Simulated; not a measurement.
## BaZrSe3 (model cell, started as cubic perovskite with Zr in the octahedra), mode at q = (-0.5, -0.5, -0.5) of 69.2i cm⁻¹, pattern of space group no. 74: energy from the parent against largest atomic shift, fitted and tested on a withheld row

System: BaZrSe3 (model cell, started as cubic perovskite with Zr in the octahedra), mode at q = (-0.5, -0.5, -0.5) of 69.2i cm⁻¹, pattern of space group no. 74, 2 Ba, 2 Zr and 6 Se in the cell. Cell as run: a = 7.353, b = 7.353, c = 7.353 Å, angles 90.0, 60.0, 60.0°, 10 atoms. From the study “BaZrSe3 (model cell, started as cubic perovskite with Zr in the octahedra): a soft mode frozen in”.

Method: DFT PBEsol, scalar-relativistic, plane waves, PAW; PAW set soft_1. Settings shared by all rows: cutoff 420 eV. Each path keeps the symmetry of its pattern, so a lower phase may lie along a pattern not tried. Spin-orbit coupling is left out, which can matter for the heavy elements here. The starting cell was built on a prototype and not taken from a measurement, so the phase need not exist.

Results; the value marked ? is withheld:

```csv
largest atomic shift (Å),energy from the parent (meV/atom)
0,0.00
0.04,-0.46
0.08,?
0.14,-5.38
0.22,-12.41
0.32,-23.11
0.45,-35.70
0.6,-39.40
```

**Question.** Choose a law, fit it, and give the withheld energy from the parent (largest atomic shift = 0.08 Å).

**Law.** Measured from the parent, where it is zero, the energy is expanded in even powers of the amplitude, as for a mode whose two signs are alike. In symbols, E = c2 u² + c4 u⁴ + c6 u⁶, with energy from the parent in meV/atom.

**Fit.** Least squares on 6 rows gives c2 = -283.478, c4 = 589.273 and c6 = -294.064.

| largest atomic shift (Å) | computed | fit | computed − fit |
| --- | --- | --- | --- |
| 0.04 | -0.46 | -0.452 | -0.008 |
| 0.14 | -5.38 | -5.332 | -0.048 |
| 0.22 | -12.41 | -12.373 | -0.037 |
| 0.32 | -23.11 | -23.165 | 0.055 |
| 0.45 | -35.70 | -35.682 | -0.018 |
| 0.6 | -39.40 | -39.402 | 0.002 |

The quadratic term is negative, so the parent is unstable along this mode; the fit's minimum lies at u = 0.561 Å, 40 meV/atom down.

**Prediction.** At largest atomic shift = 0.08 Å the law predicts -1.790 meV/atom. The computed value is -1.81 meV/atom, 0.020 below the prediction. The row lies between fitted rows, so this is an interpolation. The miss is smaller than the rms residual of the fit, 0.034.

Wall times in the study that this comes from, which may hold more runs than are used here (PBEsol, BaZrSe3, cutoff 420 eV), all on 4 threads of Arm Neoverse V2, shared host:

| run | atoms | charge | k-mesh | q-mesh | runs | wall time |
| --- | --- | --- | --- | --- | --- | --- |
| SCF | 5 | 0 | 4×4×4 | – | 1 | 1.5 s |
| cell relaxation | 5 | 0 | 6×6×6 | – | 1 | 10 s |
| cell relaxation | 5 | 0 | 8×8×8 | – | 2 | 7.6 to 13 s each |
| DFPT phonons | 5 | 0 | 8×8×8 | – | 1 | 94 s |
| DFPT phonons | 5 | 0 | 8×8×8 | 2×2×2 | 1 | 8.2 min |
| SCF | 10 | 0 | 8×8×8 | – | 24 | 9.5 to 48 s each |
| SCF | 10 | +1 | 8×8×8 | – | 1 | 25 s |
| cell relaxation | 10 | 0 | 8×8×8 | – | 2 | 2.2 to 2.4 min each |
| cell relaxation | 10 | 0 | 6×6×6 | – | 2 | 26 to 49 s each |
| DFPT phonons | 10 | 0 | 6×6×6 | – | 2 | 19 to 26 min each |

[Logs are printed without paths, hosts, clocks, repeated set-up lines and the standing remarks that a program may print on its own settings, such as how far it seeks lower states.]

[Hosts, paths, dates, database ids (printed as entryN), source tags and the programs' standing remarks are cut or masked in the printed files.]
